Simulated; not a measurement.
**A breaking trace: 2-atom Al bridge, between Al (111) faces with pyramids**

When does the contact break, and what does it conduct before?

Calculated with an electronic-structure code; DFT PBE, plane waves, PAW; relaxation of a junction, electrodes held but for their tips, in the first sound run; inputs show where later runs differ.

## (1) The starting structure

The cell holds 64 atoms: 64 Al. Its edges and angles: a = 8.570 Å, b = 8.570 Å, c = 28.379 Å, α = 90.0°, β = 90.0°, γ = 60.0°. Electrodes: Al (111) 3x3 face with a four-atom pyramid; the apex atoms were set 7.713 Å apart. Regions: lower lead, 31 atoms (31 Al); bridge, 2 atoms (2 Al); upper lead, 31 atoms (31 Al). The structure is stacked along c, and the current runs across the ab planes.

## (2) Relaxing the junction, displacement 0 Å

The bridge and the electrodes' tips relax, while 54 atoms stay at the lead's spacing, so that the ends still repeat as a lead.

The input, input.yaml:

```yaml
crystal:
  lattice:
    - [8.570134188, 0.0, 0.0]
    - [4.285067094, 7.4219539206, 0.0]
    - [0.0, 0.0, 28.3790272447]
  atoms:
    - { symbol: Al, position: [0.722222222, 0.722222222, 0.0] }
    - { symbol: Al, position: [0.722222222, 0.055555556, 0.0] }
    - { symbol: Al, position: [0.722222222, 0.388888889, 0.0] }
    - { symbol: Al, position: [0.055555556, 0.722222222, 0.0] }
    - { symbol: Al, position: [0.055555556, 0.055555556, 0.0] }
    - { symbol: Al, position: [0.055555556, 0.388888889, 0.0] }
    - { symbol: Al, position: [0.388888889, 0.722222222, 0.0] }
    - { symbol: Al, position: [0.388888889, 0.055555556, 0.0] }
    - { symbol: Al, position: [0.388888889, 0.388888889, 0.0] }
    - { symbol: Al, position: [0.833333333, 0.833333333, 0.082190805] }
    - { symbol: Al, position: [0.833333333, 0.166666667, 0.082190805] }
    - { symbol: Al, position: [0.833333333, 0.5, 0.082190805] }
    - { symbol: Al, position: [0.166666667, 0.833333333, 0.082190805] }
    - { symbol: Al, position: [0.166666667, 0.166666667, 0.082190805] }
    - { symbol: Al, position: [0.166666667, 0.5, 0.082190805] }
    - { symbol: Al, position: [0.5, 0.833333333, 0.082190805] }
    - { symbol: Al, position: [0.5, 0.166666667, 0.082190805] }
    - { symbol: Al, position: [0.5, 0.5, 0.082190805] }
    - { symbol: Al, position: [0.944444444, 0.944444444, 0.16438161] }
    - { symbol: Al, position: [0.944444444, 0.277777778, 0.16438161] }
    - { symbol: Al, position: [0.944444444, 0.611111111, 0.16438161] }
    - { symbol: Al, position: [0.277777778, 0.944444444, 0.16438161] }
    - { symbol: Al, position: [0.277777778, 0.277777778, 0.16438161] }
    - { symbol: Al, position: [0.277777778, 0.611111111, 0.16438161] }
    - { symbol: Al, position: [0.611111111, 0.944444444, 0.16438161] }
    - { symbol: Al, position: [0.611111111, 0.277777778, 0.16438161] }
    - { symbol: Al, position: [0.611111111, 0.611111111, 0.16438161] }
    - { symbol: Al, position: [0.388888889, 0.388888889, 0.246572414] }
    - { symbol: Al, position: [0.722222222, 0.388888889, 0.246572414] }
    - { symbol: Al, position: [0.388888889, 0.722222222, 0.246572414] }
    - { symbol: Al, position: [0.5, 0.5, 0.323009863] }
    - { symbol: Al, position: [0.511668429, 0.5, 0.413606353] }
    - { symbol: Al, position: [0.488331571, 0.5, 0.504202843] }
    - { symbol: Al, position: [0.5, 0.5, 0.594799333] }
    - { symbol: Al, position: [0.611111111, 0.611111111, 0.671236781] }
    - { symbol: Al, position: [0.277777778, 0.611111111, 0.671236781] }
    - { symbol: Al, position: [0.611111111, 0.277777778, 0.671236781] }
    - { symbol: Al, position: [0.388888889, 0.388888889, 0.753427586] }
    - { symbol: Al, position: [0.388888889, 0.722222222, 0.753427586] }
    - { symbol: Al, position: [0.388888889, 0.055555556, 0.753427586] }
    - { symbol: Al, position: [0.722222222, 0.388888889, 0.753427586] }
    - { symbol: Al, position: [0.722222222, 0.722222222, 0.753427586] }
    - { symbol: Al, position: [0.722222222, 0.055555556, 0.753427586] }
    - { symbol: Al, position: [0.055555556, 0.388888889, 0.753427586] }
    - { symbol: Al, position: [0.055555556, 0.722222222, 0.753427586] }
    - { symbol: Al, position: [0.055555556, 0.055555556, 0.753427586] }
    - { symbol: Al, position: [0.5, 0.5, 0.83561839] }
    - { symbol: Al, position: [0.5, 0.833333333, 0.83561839] }
    - { symbol: Al, position: [0.5, 0.166666667, 0.83561839] }
    - { symbol: Al, position: [0.833333333, 0.5, 0.83561839] }
    - { symbol: Al, position: [0.833333333, 0.833333333, 0.83561839] }
    - { symbol: Al, position: [0.833333333, 0.166666667, 0.83561839] }
    - { symbol: Al, position: [0.166666667, 0.5, 0.83561839] }
    - { symbol: Al, position: [0.166666667, 0.833333333, 0.83561839] }
    - { symbol: Al, position: [0.166666667, 0.166666667, 0.83561839] }
    - { symbol: Al, position: [0.611111111, 0.611111111, 0.917809195] }
    - { symbol: Al, position: [0.611111111, 0.944444444, 0.917809195] }
    - { symbol: Al, position: [0.611111111, 0.277777778, 0.917809195] }
    - { symbol: Al, position: [0.944444444, 0.611111111, 0.917809195] }
    - { symbol: Al, position: [0.944444444, 0.944444444, 0.917809195] }
    - { symbol: Al, position: [0.944444444, 0.277777778, 0.917809195] }
    - { symbol: Al, position: [0.277777778, 0.611111111, 0.917809195] }
    - { symbol: Al, position: [0.277777778, 0.944444444, 0.917809195] }
    - { symbol: Al, position: [0.277777778, 0.277777778, 0.917809195] }
kpoints:
  mp_grid: { grid: [2, 2, 1] }
scf:
  occupations: { method: fermi_dirac, width: 0.1 }
hamiltonian:
  xc: pbe
relax:
  constraints:
    - { sites: [0, 1, 2, 3, 4, 5, 6, 7, 8, 9, 10, 11, 12, 13, 14, 15, 16, 17, 18, 19, 20, 21, 22, 23, 24, 25, 26, 37, 38, 39, 40, 41, 42, 43, 44, 45, 46, 47, 48, 49, 50, 51, 52, 53, 54, 55, 56, 57, 58, 59, 60, 61, 62, 63] }
  f_tol: 0.05
  max_steps: 45
```

Launch:

```console
dft run input.yaml --threads 16 --pin off --max-ram 61440MiB --backend cuda --events-out ev --progress --plain --runs-dir out
```

Numbers of over 12 decimals in the logs are rounded to 6 here.

What it wrote:

```text
Engine: dft, aarch64-unknown-linux-gnu
Pseudopotentials: kind: paw
Pseudopotential: Al, paw, valence charge 3, recommended cutoff 420 eV (normal), Al.paw
Functional definition: PBE
  parameter kappa = 0.804
  parameter beta = 0.066725
  exchange = pbe_x(kappa = kappa, mu = beta*pi^2/3)
  correlation = pbe_c(beta = beta)
[...]
Crystal: 64 atoms, lattice volume = 1805.109 Å³
Basis set: ecut = 420 eV, 35309 PW (Γ), exchange–correlation on 120×120×384 points (8 copies of the dense FFT grid, shifted against one another)
Bands: 160, of which v1, the nominal top of the filled ones, is band 96 counted from 1 (95 counted from 0)
Symmetry: 2 space group operations
Space group: P-1 (ITA 2), of the structure as read, at distance tolerance 1.2e-4 Å
k-points: 4
Non-local potential: Al, projectors of the file, l = 0: 2, l = 1: 2, l = 2: 1
PAW form: soft (Blöchl's): semilocal exchange-correlation on the pseudo side does not see the compensation charge
PAW one-centre angular grid: Al, 110 points (default); XC on 64 Gauss nodes
Initial density: superposition of atomic densities (neutral atoms: chi_scale 0, normalization atom), corrected by the library's trained network
Initial wavefunctions: pseudopotential atomic-orbital guess
[...]
Functional: x = pbe(κ = 0.804, μ = 0.219515), c = pbe(β = 0.066725)
SCF iter   1: F=—  HF=-34387.595760 eV  |F-HF|=—  |Δ(HF+E_count)|=         —  Δρ=3.46e-3  dr2=5.82e0  ethr=1.77e-3  ⟨swp⟩=10.0  Hψ=4140  notcnv=0  defer=17
preconditioner: auto → LDOS  [metal: Δε(μ)=0.020 eV  Ē_g=6.192 eV  σ=0.100 eV  W_gap=0.05  n_scr=214 (ndim 8)  ℏωp=12.1 eV  f_vac=0.249  D(μ)=33.61/eV (n_scr^D=202)  β→1.0]
SCF iter   2: F=—  HF=-34387.447224 eV  |F-HF|=—  |Δ(HF+E_count)|=   1.49e-1  Δρ=9.28e-4  dr2=1.44e-1  ethr=1.77e-3  ⟨swp⟩=2.5  Hψ=745  notcnv=0  defer=30
[...]
SCF iter   6: F=-34387.441710 eV  HF=-34387.441714 eV  |F-HF|=4.35e-6  |Δ(HF+E_count)|=   3.80e-6  Δρ=8.18e-6  dr2=6.41e-6  ethr=1.85e-8  ⟨swp⟩=3.0  Hψ=2093  notcnv=0
SCF 1 converged in 6 iterations: F = -34387.441710 eV  dr2 = 6.41e-6
  greatest PAW one-centre occupation: 0.504 electrons in one spin orbital (limit 2), on the Al atom at site 32 (counted from 0), in its partial waves of l = 0
relax step   1: F+E_penalty+E_count = -34387.44170952 eV  Δ(F+E_penalty+E_count) = +0.000e0 eV  max|allowed force component| = 5.927e-1 eV/Å  Δτ_max = 0.0000 Å  (6 SCF iters, dr2 threshold 6.25e-5 eV, accepted)
[...]
preconditioner: auto → LDOS  [metal: Δε(μ)=0.030 eV  Ē_g=6.222 eV  σ=0.100 eV  W_gap=0.07  n_scr=214 (ndim 8)  ℏωp=12.1 eV  f_vac=0.257  D(μ)=34.35/eV (n_scr^D=214)  β→1.0]
[...]
SCF 2 converged in 6 iterations: F = -34387.720277 eV  dr2 = 1.43e-5
  greatest PAW one-centre occupation: 0.516 electrons in one spin orbital (limit 2), on the Al atom at site 32 (counted from 0), in its partial waves of l = 0
relax step   2: F+E_penalty+E_count = -34387.72027698 eV  Δ(F+E_penalty+E_count) = -2.786e-1 eV  max|allowed force component| = 3.141e-1 eV/Å  Δτ_max = 0.1929 Å  (6 SCF iters, dr2 threshold 2.20e-5 eV, accepted)
[...]
SCF 3 converged in 6 iterations: F = -34387.792743 eV  dr2 = 2.82e-6
[...]
relax step   3: F+E_penalty+E_count = -34387.79274291 eV  Δ(F+E_penalty+E_count) = -7.247e-2 eV  max|allowed force component| = 1.818e-1 eV/Å  Δτ_max = 0.0787 Å  (6 SCF iters, dr2 threshold 6.17e-6 eV, accepted)
[...]
relax step   4: F+E_penalty+E_count = -34387.87457844 eV  Δ(F+E_penalty+E_count) = -8.184e-2 eV  max|allowed force component| = 1.877e-1 eV/Å  Δτ_max = 0.1952 Å  (7 SCF iters, dr2 threshold 9.28e-6 eV, accepted)
[...]
relax step   5: F+E_penalty+E_count = -34387.92112131 eV  Δ(F+E_penalty+E_count) = -4.654e-2 eV  max|allowed force component| = 6.641e-2 eV/Å  Δτ_max = 0.1927 Å  (6 SCF iters, dr2 threshold 1.18e-5 eV, accepted)
[...]
relax step   6: F+E_penalty+E_count = -34387.91482634 eV  Δ(F+E_penalty+E_count) = +6.295e-3 eV  max|allowed force component| = 8.501e-2 eV/Å  Δτ_max = 0.0900 Å  (8 SCF iters, rejected (line search))
[...]
relax step   7: F+E_penalty+E_count = -34387.92336286 eV  Δ(F+E_penalty+E_count) = -2.242e-3 eV  max|allowed force component| = 1.243e-2 eV/Å  Δτ_max = 0.0450 Å  (7 SCF iters, accepted)
[...]
relax step   8: F+E_penalty+E_count = -34387.92410967 eV  Δ(F+E_penalty+E_count) = -7.468e-4 eV  max|allowed force component| = 7.051e-3 eV/Å  Δτ_max = 0.0344 Å  (6 SCF iters, accepted)
[...]
relax step   9: F+E_penalty+E_count = -34387.92466577 eV  Δ(F+E_penalty+E_count) = -5.561e-4 eV  max|allowed force component| = 1.092e-2 eV/Å  Δτ_max = 0.0614 Å  (6 SCF iters, accepted)
[...]
SCF 10 converged in 7 iterations: F = -34387.925115 eV  dr2 = 3.08e-9
relax step  10: F+E_penalty+E_count = -34387.92511462 eV  Δ(F+E_penalty+E_count) = -4.488e-4 eV  max|allowed force component| = 1.744e-2 eV/Å  Δτ_max = 0.0735 Å  (7 SCF iters, accepted)
SCF converged after 7 iterations
[...]
- { symbol: Al, position: [0.055556, 0.388888889, 1.7187500294529867e-10] }
    - { symbol: Al, position: [0.388889, 0.722222, 1.7187500294529867e-10] }
    - { symbol: Al, position: [0.388889, 0.055556, 1.7187500294529867e-10] }
    - { symbol: Al, position: [0.388889, 0.388888889, 1.7187500294529867e-10] }
    - { symbol: Al, position: [0.833333333, 0.833333, 0.082191] }
    - { symbol: Al, position: [0.833333, 0.166667, 0.082191] }
    - { symbol: Al, position: [0.833333, 0.500000, 0.082191] }
    - { symbol: Al, position: [0.166666667, 0.833333, 0.082191] }
    - { symbol: Al, position: [0.166666667, 0.166667, 0.082191] }
    - { symbol: Al, position: [0.166667, 0.500000, 0.082191] }
    - { symbol: Al, position: [0.500000, 0.833333, 0.082191] }
    - { symbol: Al, position: [0.500000, 0.166667, 0.082191] }
    - { symbol: Al, position: [0.5, 0.500000, 0.082191] }
    - { symbol: Al, position: [0.944444, 0.944444, 0.164382] }
    - { symbol: Al, position: [0.944444, 0.277778, 0.164382] }
    - { symbol: Al, position: [0.944444, 0.611111, 0.164382] }
    - { symbol: Al, position: [0.277778, 0.944444, 0.164382] }
    - { symbol: Al, position: [0.277778, 0.277778, 0.164382] }
    - { symbol: Al, position: [0.277777778, 0.611111, 0.164382] }
    - { symbol: Al, position: [0.611111, 0.944444, 0.164382] }
    - { symbol: Al, position: [0.611111111, 0.277778, 0.164382] }
    - { symbol: Al, position: [0.611111111, 0.611111, 0.164382] }
    - { symbol: Al, position: [0.387521, 0.386790, 0.241298] }
    - { symbol: Al, position: [0.720825, 0.388262, 0.241159] }
    - { symbol: Al, position: [0.388082, 0.721999, 0.241252] }
    - { symbol: Al, position: [0.495080, 0.498732, 0.316271] }
    - { symbol: Al, position: [0.551491, 0.530395, 0.412887] }
    - { symbol: Al, position: [0.448509, 0.469605, 0.504922] }
    - { symbol: Al, position: [0.504920, 0.501268, 0.601538] }
    - { symbol: Al, position: [0.612479, 0.613210, 0.676511] }
    - { symbol: Al, position: [0.279175, 0.611738, 0.676650] }
    - { symbol: Al, position: [0.611918, 0.278001, 0.676558] }
    - { symbol: Al, position: [0.388889, 0.388888889, 0.753428] }
    - { symbol: Al, position: [0.388889, 0.722222, 0.753428] }
    - { symbol: Al, position: [0.388889, 0.055556, 0.753428] }
    - { symbol: Al, position: [0.722222222, 0.388888889, 0.753428] }
    - { symbol: Al, position: [0.722222222, 0.722222, 0.753428] }
    - { symbol: Al, position: [0.722222, 0.055556, 0.753428] }
    - { symbol: Al, position: [0.055556, 0.388888889, 0.753428] }
    - { symbol: Al, position: [0.055556, 0.722222, 0.753428] }
[...]
- { symbol: Al, position: [0.166667, 0.500000, 0.835618] }
    - { symbol: Al, position: [0.166666667, 0.833333, 0.835618] }
    - { symbol: Al, position: [0.166666667, 0.166667, 0.835618] }
    - { symbol: Al, position: [0.611111111, 0.611111, 0.917809] }
    - { symbol: Al, position: [0.611111, 0.944444, 0.917809] }
    - { symbol: Al, position: [0.611111111, 0.277778, 0.917809] }
    - { symbol: Al, position: [0.944444, 0.611111, 0.917809] }
    - { symbol: Al, position: [0.944444, 0.944444, 0.917809] }
    - { symbol: Al, position: [0.944444, 0.277778, 0.917809] }
    - { symbol: Al, position: [0.277777778, 0.611111, 0.917809] }
    - { symbol: Al, position: [0.277778, 0.944444, 0.917809] }
    - { symbol: Al, position: [0.277778, 0.277778, 0.917809] }
```

Run time: 5.3 s. Hardware: 1 × NVIDIA GB200 with 16 threads of Arm Neoverse V2, shared host; peak memory 1.4 GiB; 17 s of CPU time.

The steps of the relaxation:

```tsv
step	energy less that of the first step (eV)	largest force component (eV/Å)
1	0.0000	0.5927
2	-0.2786	0.3141
3	-0.3510	0.1818
4	-0.4329	0.1877
5	-0.4794	0.0664
6	-0.4731	0.0850
7	-0.4817	0.0124
8	-0.4824	0.0071
9	-0.4830	0.0109
10	-0.4834	0.0174
```

Relaxation step 6 was tried and not accepted.

The run keeps the 2 symmetry operations that it works with, so distortions that break them were not tested.

The atoms that moved most (Å):

```tsv
atom	dx	dy	dz	length
Al32	0.472	0.226	-0.020	0.523
Al33	-0.472	-0.226	0.020	0.523
Al31	-0.048	-0.009	-0.191	0.197
Al34	0.048	0.009	0.191	0.197
Al36	0.015	0.005	0.154	0.154
Al29	-0.015	-0.005	-0.154	0.154
Al35	0.021	0.016	0.150	0.152
Al28	-0.021	-0.016	-0.150	0.152
```

Numbers from this step:

| Property | Result |
| --- | --- |
| energy at zero smearing | -34387.3786 eV |

The largest force component on a free atom ends at 0.017 eV/Å, under the limit of 0.05. The apex atoms end 8.10 Å apart, and their nearest bridge atoms lie at 2.82 Å (Al–Al) and 2.82 Å (Al–Al).

[end of part 1 of 6]

[Logs are printed without paths, hosts, clocks, repeated set-up lines and the standing remarks that a program may print on its own settings, such as how far it seeks lower states.]

[Hosts, paths, dates, database ids (printed as entryN), source tags and the programs' standing remarks are cut or masked in the printed files.]
